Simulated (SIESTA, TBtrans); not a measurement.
# Transport through 7 layers of MgO(001) between ordered FeCo, Co at both faces (100) leads (relaxed at zero bias, lead layers held), part 4 of 5

A study of how the conductance of 7 layers of MgO(001) between ordered FeCo, Co at both faces (100) leads (relaxed at zero bias, lead layers held) changes with the level of theory. The current runs along the third cell vector; the first and last atoms are layers of the leads.

SIESTA 5.4.2 and TBtrans 5.4.2; PBE, numerical atomic orbitals (DZP), PseudoDojo norm-conserving files converted to PSML; other levels are named step by step (the session's first sound run).

So far. Step 3 (One principal layer of the lead): SIESTA lists orbital radii in bohr. The longest on the lead's atoms, 6.58 bohr, is 3.48 Å, so two such orbitals overlap up to 6.96 Å; the nearest atoms of layers two apart are 10.20 Å apart. The projectors of the pseudopotentials let the Hamiltonian reach a little farther than the overlap. Step 4 (Self-consistent junction, 0 V, case PBE, DZP, periodic): This run is periodic; the leads' self-energies come in only at the next step.

### Step 5. T(E) at 0 V, case PBE, DZP, periodic

This step: PBE, numerical atomic orbitals (DZP), PseudoDojo norm-conserving files converted to PSML; Hamiltonian of the periodic cell between leads' self-energies (TBtrans 5.4.2).

With the Hamiltonian fixed, the transmission follows on an energy grid along the real axis; no further self-consistency is needed.

TBT.fdf reads:

```
TS.Voltage 0 eV
TBT.HS DEV.TSHS
%block TBT.k
  18 0 0 0.0
  0 18 0 0.0
  0 0 1 0.0
%endblock TBT.k
%block TBT.Contour.line
  from -1.02 eV to 1.02 eV
  delta 0.04 eV
  method mid-rule
%endblock TBT.Contour.line
TBT.T.Bulk true
TBT.DOS.Gf true
TBT.T.Eig 0
TBT.Elecs.Eta 0.0001 eV
%include DEV.fdf
```

The run is started by

```sh
OMP_NUM_THREADS=1 mpirun -n 4 tbtrans TBT.fdf > periodic.tbt0.out
```

The program printed:

```text
[set-up: chosen lines alone; mixer, timer, moment and ruler lines and repeats of a warning are left out throughout]
                           *  WELCOME TO TBtrans  *
reinit: Reading from file TBT.fdf
reinit: System Label: DEV
tbt: Number of transport k-points = 164
tbt: Electronic temperature (reference)             =  300.0000 K
tbt: No applied bias
tbt:           >> Electrodes <<
tbt: >> Left
tbt:   Chemical shift                               =    0.000000 eV
tbt:   Electronic temperature                       =  300.000000 K
tbt:   Electrode self-energy imaginary Eta          =  0.1000E-03 eV
tbt: >> Right
tbt:   Chemical shift                               =    0.000000 eV
tbt:   Electronic temperature                       =  300.000000 K
tbt:   Electrode self-energy imaginary Eta          =  0.1000E-03 eV
ts:              >> TBtrans contour <<
 Left principal cell is perfect!
 Right principal cell is perfect!
Region (19): [A]-device
  [ 7 -- 25 ]
  [ 1 -- 6 ]
  [ 26 -- 31 ]
  [ 22 -- 25 ]
Region (4): [TRI] device region
tbt: [memory] sum of electrode and sparse: 11.490 MB
tbt: Estimated file size of DEV.TBT_UP.nc: 15.326 MB
[...]
Currents (ensure entire Fermi function window):
Left -> Right, V [V] / I [A]:  0.00000     V /  0.00000     A
Left -> Right, V [V] / P [W]:  0.00000     V /  0.00000     W
[...]
tbt: Estimated file size of DEV.TBT_DN.nc: 15.326 MB
[...]
Currents (ensure entire Fermi function window):
Left -> Right, V [V] / I [A]:  0.00000     V /  0.00000     A
Left -> Right, V [V] / P [W]:  0.00000     V /  0.00000     W
```

The job ended after 8.8 min (4 MPI ranks of Arm Neoverse V2, shared host; peak memory 0.31 GiB).

This step gave:

| Quantity | Value |
| --- | --- |
| transmission of spin up | 1.76e-5 |
| transmission of spin down | 4.18e-7 |
| open channels, spin up | 1.157 |
| open channels, spin down | 0.7736 |
| conductance | 8.89e-6 G₀ |
| conductance per area | 8.44e9 S/m² |
| thermopower | -8.161 μV/K |

Each spin. Table of transmission by energy, zero at the Fermi level:

| energy (eV) | up | down |
| --- | --- | --- |
| -1.000 | 1.2e-6 | 2.8e-7 |
| -0.920 | 1.3e-6 | 4.8e-7 |
| -0.880 | 4.1e-6 | 1.6e-7 |
| -0.800 | 6.0e-6 | 9.8e-8 |
| -0.720 | 6.8e-6 | 9.8e-8 |
| -0.640 | 7.1e-6 | 1.7e-8 |
| -0.600 | 7.5e-6 | 3.9e-8 |
| -0.520 | 8.5e-6 | 1.4e-6 |
| -0.440 | 9.5e-6 | 4.9e-9 |
| -0.360 | 1.1e-5 | 4.8e-9 |
| -0.320 | 1.1e-5 | 9.7e-10 |
| -0.240 | 1.3e-5 | 4.4e-10 |
| -0.160 | 1.4e-5 | 5.1e-10 |
| -0.120 | 1.5e-5 | 2.3e-7 |
| -0.040 | 1.7e-5 | 3.1e-9 |
| 0.000 | 1.8e-5 | 4.2e-7 |
| 0.040 | 1.8e-5 | 5.2e-9 |
| 0.120 | 2.0e-5 | 7.7e-9 |
| 0.160 | 2.1e-5 | 9.4e-9 |
| 0.240 | 2.2e-5 | 1.5e-8 |
| 0.320 | 2.4e-5 | 1.8e-8 |
| 0.360 | 2.5e-5 | 2.1e-8 |
| 0.440 | 2.6e-5 | 2.5e-8 |
| 0.520 | 2.8e-5 | 2.3e-7 |
| 0.600 | 2.9e-5 | 9.6e-8 |
| 0.640 | 3.0e-5 | 6.7e-8 |
| 0.720 | 3.2e-5 | 1.1e-7 |
| 0.800 | 3.4e-5 | 7.8e-7 |
| 0.880 | 3.6e-5 | 2.0e-7 |
| 0.920 | 3.7e-5 | 3.2e-7 |
| 1.000 | 4.0e-5 | 1.0e-6 |

At the mean Fermi level; k in fractions of b1, b2. Transmission by k, spin up, the first 40 of 164 rows:

| k1 | k2 | weight | t |
| --- | --- | --- | --- |
| -0.4444 | 0 | 0.006173 | 1.29e-8 |
| -0.3889 | 0 | 0.006173 | 1.54e-11 |
| -0.3333 | 0 | 0.006173 | 1.13e-8 |
| -0.2778 | 0 | 0.006173 | 3.97e-11 |
| -0.2222 | 0 | 0.006173 | 2.73e-10 |
| -0.1667 | 0 | 0.006173 | 2.91e-6 |
| -0.1111 | 0 | 0.006173 | 8.18e-5 |
| -0.05556 | 0 | 0.006173 | 6.18e-4 |
| 0 | 0 | 0.003086 | 0.001261 |
| 0.5 | 0 | 0.003086 | 2.73e-15 |
| -0.4444 | 0.05556 | 0.006173 | 3.49e-9 |
| -0.3889 | 0.05556 | 0.006173 | 4.98e-11 |
| -0.3333 | 0.05556 | 0.006173 | 2.10e-9 |
| -0.2778 | 0.05556 | 0.006173 | 1.08e-9 |
| -0.2222 | 0.05556 | 0.006173 | 6.03e-9 |
| -0.1667 | 0.05556 | 0.006173 | 1.95e-6 |
| -0.1111 | 0.05556 | 0.006173 | 4.31e-5 |
| -0.05556 | 0.05556 | 0.006173 | 3.08e-4 |
| 0 | 0.05556 | 0.006173 | 6.18e-4 |
| 0.05556 | 0.05556 | 0.006173 | 3.08e-4 |
| 0.1111 | 0.05556 | 0.006173 | 4.31e-5 |
| 0.1667 | 0.05556 | 0.006173 | 1.95e-6 |
| 0.2222 | 0.05556 | 0.006173 | 6.03e-9 |
| 0.2778 | 0.05556 | 0.006173 | 1.08e-9 |
| 0.3333 | 0.05556 | 0.006173 | 2.10e-9 |
| 0.3889 | 0.05556 | 0.006173 | 4.98e-11 |
| 0.4444 | 0.05556 | 0.006173 | 3.49e-9 |
| 0.5 | 0.05556 | 0.006173 | 7.66e-9 |
| -0.4444 | 0.1111 | 0.006173 | 7.24e-10 |
| -0.3889 | 0.1111 | 0.006173 | 5.43e-10 |
| -0.3333 | 0.1111 | 0.006173 | 1.83e-9 |
| -0.2778 | 0.1111 | 0.006173 | 2.06e-8 |
| -0.2222 | 0.1111 | 0.006173 | 1.15e-8 |
| -0.1667 | 0.1111 | 0.006173 | 7.48e-7 |
| -0.1111 | 0.1111 | 0.006173 | 7.93e-6 |
| -0.05556 | 0.1111 | 0.006173 | 4.31e-5 |
| 0 | 0.1111 | 0.006173 | 8.18e-5 |
| 0.05556 | 0.1111 | 0.006173 | 4.31e-5 |
| 0.1111 | 0.1111 | 0.006173 | 7.93e-6 |
| 0.1667 | 0.1111 | 0.006173 | 7.48e-7 |

Mulliken DOS an atom, spin up over height of the atomic layer and energy from the Fermi level.

log10 of the mean of each cell in states/eV. Values, 12 rows by 12 columns:
```
-0.6 -0.9 -1.6 -2.5 -3.8 -3.9 -3.8 -2.6 -1.7 -0.9 -0.9 -0.9
-0.7 -0.9 -1.7 -2.6 -3.8 -3.9 -3.5 -2.5 -1.4 -0.4 -0.5 -0.7
-0.7 -0.9 -1.7 -2.6 -3.8 -4.0 -3.8 -2.6 -1.7 -0.8 -0.9 -0.9
-0.7 -0.9 -1.7 -2.6 -3.8 -4.0 -3.8 -2.6 -1.7 -0.8 -0.9 -0.8
-0.6 -0.8 -1.7 -2.6 -3.7 -4.1 -3.8 -2.6 -1.7 -0.8 -0.9 -0.8
-0.7 -0.8 -1.7 -2.7 -3.8 -4.1 -3.7 -2.6 -1.7 -0.8 -0.9 -0.8
-0.7 -0.8 -1.8 -2.7 -3.8 -4.2 -3.7 -2.6 -1.7 -0.8 -0.9 -0.8
-0.7 -0.8 -1.8 -2.7 -3.8 -4.3 -3.8 -2.7 -1.7 -0.7 -0.9 -0.8
-0.3 -0.5 -1.4 -2.3 -3.6 -4.3 -3.8 -2.7 -1.7 -0.7 -0.8 -0.8
-0.3 -0.4 -1.4 -2.2 -3.7 -4.2 -3.8 -2.7 -1.7 -0.6 -0.7 -0.8
-0.3 -0.2 -1.5 -2.6 -3.8 -4.4 -3.9 -2.6 -1.5 -0.2 -0.3 -0.5
 0.0  0.2 -1.3 -2.4 -3.8 -4.6 -3.8 -2.4 -1.3  0.2  0.0 -0.1
```
Columns: height of the atomic layer (Å) from 9.30 to 30.7 (not evenly spaced); rows upwards: energy from the Fermi level (eV) from -1 to 1.

At the mean Fermi level; k in fractions of b1, b2. Transmission by k, spin down, the first 40 of 164 rows:

| k1 | k2 | weight | t |
| --- | --- | --- | --- |
| -0.4444 | 0 | 0.006173 | 1.14e-10 |
| -0.3889 | 0 | 0.006173 | 2.25e-9 |
| -0.3333 | 0 | 0.006173 | 3.63e-10 |
| -0.2778 | 0 | 0.006173 | 9.36e-15 |
| -0.2222 | 0 | 0.006173 | 4.34e-14 |
| -0.1667 | 0 | 0.006173 | 2.09e-9 |
| -0.1111 | 0 | 0.006173 | 1.96e-7 |
| -0.05556 | 0 | 0.006173 | 8.81e-8 |
| 0 | 0 | 0.003086 | 6.32e-11 |
| 0.5 | 0 | 0.003086 | 6.68e-11 |
| -0.4444 | 0.05556 | 0.006173 | 1.03e-10 |
| -0.3889 | 0.05556 | 0.006173 | 5.12e-10 |
| -0.3333 | 0.05556 | 0.006173 | 2.13e-11 |
| -0.2778 | 0.05556 | 0.006173 | 3.34e-15 |
| -0.2222 | 0.05556 | 0.006173 | 2.63e-15 |
| -0.1667 | 0.05556 | 0.006173 | 9.03e-10 |
| -0.1111 | 0.05556 | 0.006173 | 1.08e-8 |
| -0.05556 | 0.05556 | 0.006173 | 4.48e-10 |
| 0 | 0.05556 | 0.006173 | 8.81e-8 |
| 0.05556 | 0.05556 | 0.006173 | 4.48e-10 |
| 0.1111 | 0.05556 | 0.006173 | 1.08e-8 |
| 0.1667 | 0.05556 | 0.006173 | 9.03e-10 |
| 0.2222 | 0.05556 | 0.006173 | 2.63e-15 |
| 0.2778 | 0.05556 | 0.006173 | 3.34e-15 |
| 0.3333 | 0.05556 | 0.006173 | 2.13e-11 |
| 0.3889 | 0.05556 | 0.006173 | 5.12e-10 |
| 0.4444 | 0.05556 | 0.006173 | 1.03e-10 |
| 0.5 | 0.05556 | 0.006173 | 4.92e-11 |
| -0.4444 | 0.1111 | 0.006173 | 2.81e-11 |
| -0.3889 | 0.1111 | 0.006173 | 1.09e-10 |
| -0.3333 | 0.1111 | 0.006173 | 1.76e-11 |
| -0.2778 | 0.1111 | 0.006173 | 1.89e-15 |
| -0.2222 | 0.1111 | 0.006173 | 7.60e-16 |
| -0.1667 | 0.1111 | 0.006173 | 2.27e-10 |
| -0.1111 | 0.1111 | 0.006173 | 1.43e-9 |
| -0.05556 | 0.1111 | 0.006173 | 1.08e-8 |
| 0 | 0.1111 | 0.006173 | 1.96e-7 |
| 0.05556 | 0.1111 | 0.006173 | 1.08e-8 |
| 0.1111 | 0.1111 | 0.006173 | 1.43e-9 |
| 0.1667 | 0.1111 | 0.006173 | 2.27e-10 |

Mulliken DOS an atom, spin down over height of the atomic layer and energy from the Fermi level.

log10 of the mean of each cell in states/eV; the least values stand at a floor. Values, 12 rows by 12 columns:
```
 0.1 -0.2 -2.2 -3.0 -4.9 -4.7 -4.8 -3.0 -2.1 -0.1  0.1  0.2
 0.2 -0.1 -2.1 -3.0 -4.9 -4.8 -4.9 -3.1 -2.3 -0.3  0.0  0.3
 0.1 -0.3 -2.2 -3.1 -4.9 -4.9 -4.9 -3.2 -2.2 -0.4 -0.1  0.1
-0.3 -0.5 -2.4 -3.3 -4.9 -4.9 -4.9 -3.4 -2.4 -0.5 -0.3 -0.1
-0.6 -0.7 -2.7 -3.7 -4.9 -4.9 -4.9 -3.7 -2.7 -0.7 -0.6 -0.4
-1.0 -0.9 -2.9 -3.9 -4.8 -4.9 -4.8 -3.9 -2.9 -0.9 -1.1 -0.7
-1.5 -0.9 -2.4 -3.7 -4.8 -4.9 -4.2 -3.1 -1.9 -0.3 -1.4 -0.9
-1.8 -1.4 -3.9 -4.7 -4.9 -4.9 -4.9 -4.6 -3.5 -1.5 -1.9 -1.3
-0.5  0.0 -1.6 -3.4 -3.9 -4.9 -4.5 -3.6 -2.2 -0.6 -1.3 -0.9
-0.1  0.4 -1.3 -3.4 -3.4 -4.9 -4.2 -3.6 -2.1 -0.5 -1.1 -0.9
-0.7 -0.2 -1.9 -3.4 -3.9 -4.9 -4.0 -3.5 -2.0 -0.3 -0.7 -0.5
-0.5 -0.3 -1.8 -3.4 -3.9 -4.9 -3.7 -3.0 -1.6 -0.1 -0.1 -0.2
```
Columns: height of the atomic layer (Å) from 9.30 to 30.7 (not evenly spaced); rows upwards: energy from the Fermi level (eV) from -1 to 1.

Each spin. Table of open channels of the lead by energy, zero at the Fermi level:

| energy (eV) | up | down |
| --- | --- | --- |
| -1.000 | 1.20 | 0.986 |
| -0.920 | 0.987 | 0.863 |
| -0.880 | 0.947 | 0.838 |
| -0.800 | 0.928 | 0.875 |
| -0.720 | 0.941 | 0.567 |
| -0.640 | 0.966 | 0.283 |
| -0.600 | 0.978 | 0.210 |
| -0.520 | 0.978 | 0.173 |
| -0.440 | 1.00 | 0.160 |
| -0.360 | 1.07 | 0.213 |
| -0.320 | 1.09 | 0.194 |
| -0.240 | 1.11 | 0.299 |
| -0.160 | 1.10 | 0.373 |
| -0.120 | 1.14 | 0.447 |
| -0.040 | 1.13 | 0.595 |
| 0.000 | 1.16 | 0.774 |
| 0.040 | 1.16 | 0.866 |
| 0.120 | 1.17 | 1.34 |
| 0.160 | 1.14 | 1.79 |
| 0.240 | 1.19 | 2.01 |
| 0.320 | 1.17 | 2.26 |
| 0.360 | 1.19 | 2.34 |
| 0.440 | 1.24 | 2.45 |
| 0.520 | 1.22 | 2.43 |
| 0.600 | 1.23 | 2.44 |
| 0.640 | 1.24 | 2.31 |
| 0.720 | 1.23 | 2.22 |
| 0.800 | 1.23 | 2.32 |
| 0.880 | 1.21 | 2.00 |
| 0.920 | 1.21 | 1.78 |
| 1.000 | 1.23 | 1.66 |

Each spin; device region. Table of density of states by energy, zero at the Fermi level; read off at these points; values in states/eV:

| energy (eV) | up | down |
| --- | --- | --- |
| -1.000 | 10.1 | 1.79 |
| -0.960 | 5.35 | 1.74 |
| -0.920 | 5.92 | 6.76 |
| -0.880 | 4.89 | 2.00 |
| -0.840 | 3.71 | 1.67 |
| -0.800 | 3.11 | 2.95 |
| -0.720 | 3.28 | 1.95 |
| -0.680 | 1.54 | 1.10 |
| -0.640 | 1.32 | 0.477 |
| -0.560 | 1.16 | 0.952 |
| -0.520 | 3.65 | 18.0 |
| -0.440 | 1.05 | 0.364 |
| -0.400 | 1.98 | 0.168 |
| -0.360 | 0.971 | 0.576 |
| -0.280 | 0.958 | 0.133 |
| -0.240 | 0.938 | 0.151 |
| -0.200 | 0.909 | 0.144 |
| -0.120 | 0.909 | 2.07 |
| -0.080 | 0.920 | 0.498 |
| -0.040 | 0.897 | 0.282 |
| 0.000 | 0.916 | 0.857 |
| 0.040 | 0.906 | 0.477 |
| 0.080 | 0.927 | 0.520 |
| 0.120 | 0.865 | 0.653 |
| 0.200 | 1.03 | 1.03 |
| 0.240 | 0.854 | 1.28 |
| 0.280 | 0.868 | 1.46 |
| 0.360 | 0.856 | 1.83 |
| 0.400 | 0.875 | 2.09 |
| 0.440 | 0.895 | 2.24 |
| 0.520 | 0.843 | 3.68 |
| 0.560 | 0.847 | 4.35 |
| 0.640 | 0.858 | 4.30 |
| 0.680 | 0.798 | 5.01 |
| 0.720 | 0.821 | 5.13 |
| 0.760 | 3.00 | 4.26 |
| 0.800 | 0.836 | 5.17 |
| 0.840 | 0.810 | 9.63 |
| 0.880 | 1.09 | 6.05 |
| 0.960 | 0.831 | 3.95 |
| 1.000 | 0.845 | 4.13 |

The conductance is 8.9e-6 G0. The thermopower is negative, since T(E) rises through the Fermi level. By hand: With G0 = 2e²/h = 77.48 µS, G = 8.9e-6 × 77.48 µS = 6.9e-4 µS, a resistance of 1.45 GΩ a cell. Mott's formula S = −(π²k²T/3e) d ln T/dE has the factor 7.33 µV/K × eV at 300 K; T(−0.05 eV) = 1.66e-5 and T(+0.05 eV) = 1.86e-5 give a slope of 1.14 per eV and S ≈ -8.33 µV/K, against -8.16 from the full integral. Per area that is a resistance of 119 Ω µm². The largest transmission for spin up lies at normal incidence, 0.0013. The largest transmission for spin down lies at k = (-0.39, 0.39), 3.4e-5.

### Step 6. The junction at zero bias, case basis SZP

This step: PBE, numerical atomic orbitals (SZP), PseudoDojo norm-conserving files converted to PSML; periodic run of the junction (SIESTA 5.4.2).

Changed here: basis SZP. A smaller basis is cheaper as a rule and a larger one more complete; the conductance shows what that is worth. The electrode was run again at this level first.

DEV.fdf reads:

```
SystemLabel DEV
NumberOfAtoms 31
NumberOfSpecies 4
%block ChemicalSpeciesLabel
  1 26 Fe
  2 27 Co
  3 8 O
  4 12 Mg
%endblock ChemicalSpeciesLabel
LatticeConstant 1.0 Ang
%block LatticeVectors
  2.857000 0.000000 0.000000
  0.000000 2.857000 0.000000
  0.000000 0.000000 39.936000
%endblock LatticeVectors
AtomicCoordinatesFormat Ang
%block AtomicCoordinatesAndAtomicSpecies
  0.000000 0.000000 0.714250 1
  1.428500 1.428500 2.142750 2
  0.000000 0.000000 3.571250 1
  1.428500 1.428500 4.999750 2
  0.000000 0.000000 6.428250 1
  1.428500 1.428500 7.856750 2
  0.000000 0.000000 9.295599 1
  1.428500 1.428500 10.561417 2
  1.428500 1.428500 12.722899 3
  -0.000000 0.000000 12.652358 4
  0.000000 -0.000000 14.888451 3
  1.428500 1.428500 14.891637 4
  1.428500 1.428500 17.078121 3
  0.000000 -0.000000 17.078994 4
  0.000000 0.000000 19.255003 3
  1.428500 1.428500 19.258638 4
  1.428500 1.428500 21.428902 3
  -0.000000 0.000000 21.424748 4
  0.000000 -0.000000 23.619320 3
  1.428500 1.428500 23.617301 4
  1.428500 1.428500 25.788060 3
  -0.000000 0.000000 25.849126 4
  1.428500 1.428500 27.958531 2
  -0.000000 0.000000 29.220850 1
  1.428500 1.428500 30.700081 2
  0.000000 0.000000 32.079250 1
  1.428500 1.428500 33.507750 2
  0.000000 0.000000 34.936250 1
  1.428500 1.428500 36.364750 2
  0.000000 0.000000 37.793250 1
  1.428500 1.428500 39.221750 2
%endblock AtomicCoordinatesAndAtomicSpecies
%block DM.InitSpin
  1 2.60
  2 1.80
  3 2.60
  4 1.80
  5 2.60
  6 1.80
  7 2.60
  8 1.80
  23 1.80
  24 2.60
  25 1.80
  26 2.60
  27 1.80
  28 2.60
  29 1.80
  30 2.60
  31 1.80
%endblock DM.InitSpin
XC.Functional GGA
XC.Authors PBE
PAO.BasisSize SZP
PAO.EnergyShift 0.01 Ry
PAO.SplitNorm 0.15
Mesh.Cutoff 300 Ry
ElectronicTemperature 300 K
Spin polarized
MaxSCFIterations 200
SCF.MustConverge true
SCF.DM.Tolerance 0.0001
SCF.H.Tolerance 0.001 eV
SCF.Mixer.Method Pulay
SCF.Mixer.Weight 0.05
SCF.Mixer.History 10
WriteMullikenPop 1
%block kgrid.MonkhorstPack
  10 0 0 0.0
  0 10 0 0.0
  0 0 2 0.0
%endblock kgrid.MonkhorstPack
%block TS.Elecs
  Left
  Right
%endblock TS.Elecs
%block TS.Elec.Left
  HS ELEC.TSHS
  DM-init bulk
  chemical-potential Left
  semi-inf-direction -A3
  electrode-position 1
  bulk true
  Eta 0.0001 eV
  Out-of-core false
  tbt.Out-of-core false
%endblock TS.Elec.Left
%block TS.Elec.Right
  HS ELEC.TSHS
  DM-init bulk
  chemical-potential Right
  semi-inf-direction +A3
  electrode-position end -1
  bulk true
  Eta 0.0001 eV
  Out-of-core false
  tbt.Out-of-core false
%endblock TS.Elec.Right
%block TS.ChemPots
  Left
  Right
%endblock TS.ChemPots
%block TS.ChemPot.Left
  mu V/2
  contour.eq
    begin
      C-Left
      T-Left
    end
%endblock TS.ChemPot.Left
%block TS.Contour.C-Left
  part circle
  from -120.0 eV + V/2 to -10 kT + V/2
  points 40
  method g-legendre
%endblock TS.Contour.C-Left
%block TS.Contour.T-Left
  part tail
  from prev to inf
  points 10
  method g-fermi
%endblock TS.Contour.T-Left
%block TS.ChemPot.Right
  mu -V/2
  contour.eq
    begin
      C-Right
      T-Right
    end
%endblock TS.ChemPot.Right
%block TS.Contour.C-Right
  part circle
  from -120.0 eV - V/2 to -10 kT - V/2
  points 40
  method g-legendre
%endblock TS.Contour.C-Right
%block TS.Contour.T-Right
  part tail
  from prev to inf
  points 10
  method g-fermi
%endblock TS.Contour.T-Right
TS.Elecs.Neglect.Principal true
TS.Contours.Eq.Pole 2.5 eV
%block TS.Contours.nEq
  neq
%endblock TS.Contours.nEq
%block TS.Contour.nEq.neq
  part line
  from -|V|/2 - 5 kT to |V|/2 + 5 kT
  delta 0.02 eV
  method mid-rule
%endblock TS.Contour.nEq.neq
Diag.ParallelOverK true
SaveElectrostaticPotential true
DM.UseSaveDM true
SolutionMethod diagon
TS.HS.Save true
```

The run is started by

```sh
OMP_NUM_THREADS=1 mpirun -n 4 siesta DEV.fdf > szp.scf0.out
```

The program printed:

```text
[...]
initatomlists: Number of atoms, orbitals, and projectors:     31   340   453
siesta: k-grid: Number of k-points = 116
Attempting to read DM from file... Failed...
InitMesh: MESH = 30 x 30 x 432 = 388800
[...]
iscf     Eharris(eV)        E_KS(eV)     FreeEng(eV)     dDmax    Ef(eV) dHmax(eV)
[...]
scf:   36   -79208.626567   -79208.626557   -79208.641507  0.000035 -3.495652  0.002210
   scf:   37   -79208.626578   -79208.626568   -79208.641508  0.000039 -3.495625  0.002429
   scf:   38   -79208.626583   -79208.626575   -79208.641509  0.000036 -3.495608  0.001954
   scf:   39   -79208.626575   -79208.626575   -79208.641509  0.000005 -3.495623  0.000986
[...]
SCF Convergence by DM+H criterion
max |DM_out - DM_in|         :     0.0000054469
max |H_out - H_in|      (eV) :     0.0009864558
SCF cycle converged after 39 iterations
siesta:         Total =  -79208.626575
siesta:         Fermi =      -3.495623
Job completed
```

Elapsed: 5.8 min, on 4 MPI ranks; peak memory 1.1 GiB.

This step gave:

```yaml
free_energy: -79208.6415 eV
fermi_energy: -3.496 eV
orbitals: 340
```

Mulliken moment by element, in μB:

| element | atoms | mean | spread (r.m.s.) | least | largest |
| --- | --- | --- | --- | --- | --- |
| Fe | 8 | 2.90 | 0.06 | 2.80 | 2.94 |
| Co | 9 | 1.74 | 0.03 | 1.68 | 1.77 |
| O | 7 | 0.01 | 0.01 | 0.00 | 0.02 |
| Mg | 7 | -0.01 | 0.02 | -0.05 | 0.00 |

The atoms farthest from the mean of their element:

| atom | x, y, z (Å) | Mulliken moment (μB) |
| --- | --- | --- |
| Fe7 | 0.00, 0.00, 9.30 | 2.80 |
| Fe24 | 0.00, 0.00, 29.22 | 2.81 |
| Co6 | 1.43, 1.43, 7.86 | 1.68 |
| Co25 | 1.43, 1.43, 30.70 | 1.69 |
| Fe28 | 0.00, 0.00, 34.94 | 2.94 |
| Mg10 | 0.00, 0.00, 12.65 | -0.05 |
| Fe3 | 0.00, 0.00, 3.57 | 2.94 |
| Fe30 | 0.00, 0.00, 37.79 | 2.94 |

The largest force on an atom between the electrode layers is 0.40 eV/Å.

[end of part 4 of 5]

[Logs are printed without paths, hosts, clocks, repeated set-up lines and the standing remarks that a program may print on its own settings, such as how far it seeks lower states.]

[Hosts, paths, dates, database ids (printed as entryN), source tags and the programs' standing remarks are cut or masked in the printed files.]

[The hand estimate by Mott's formula is printed only where it lies within 25 % of the full integral.]
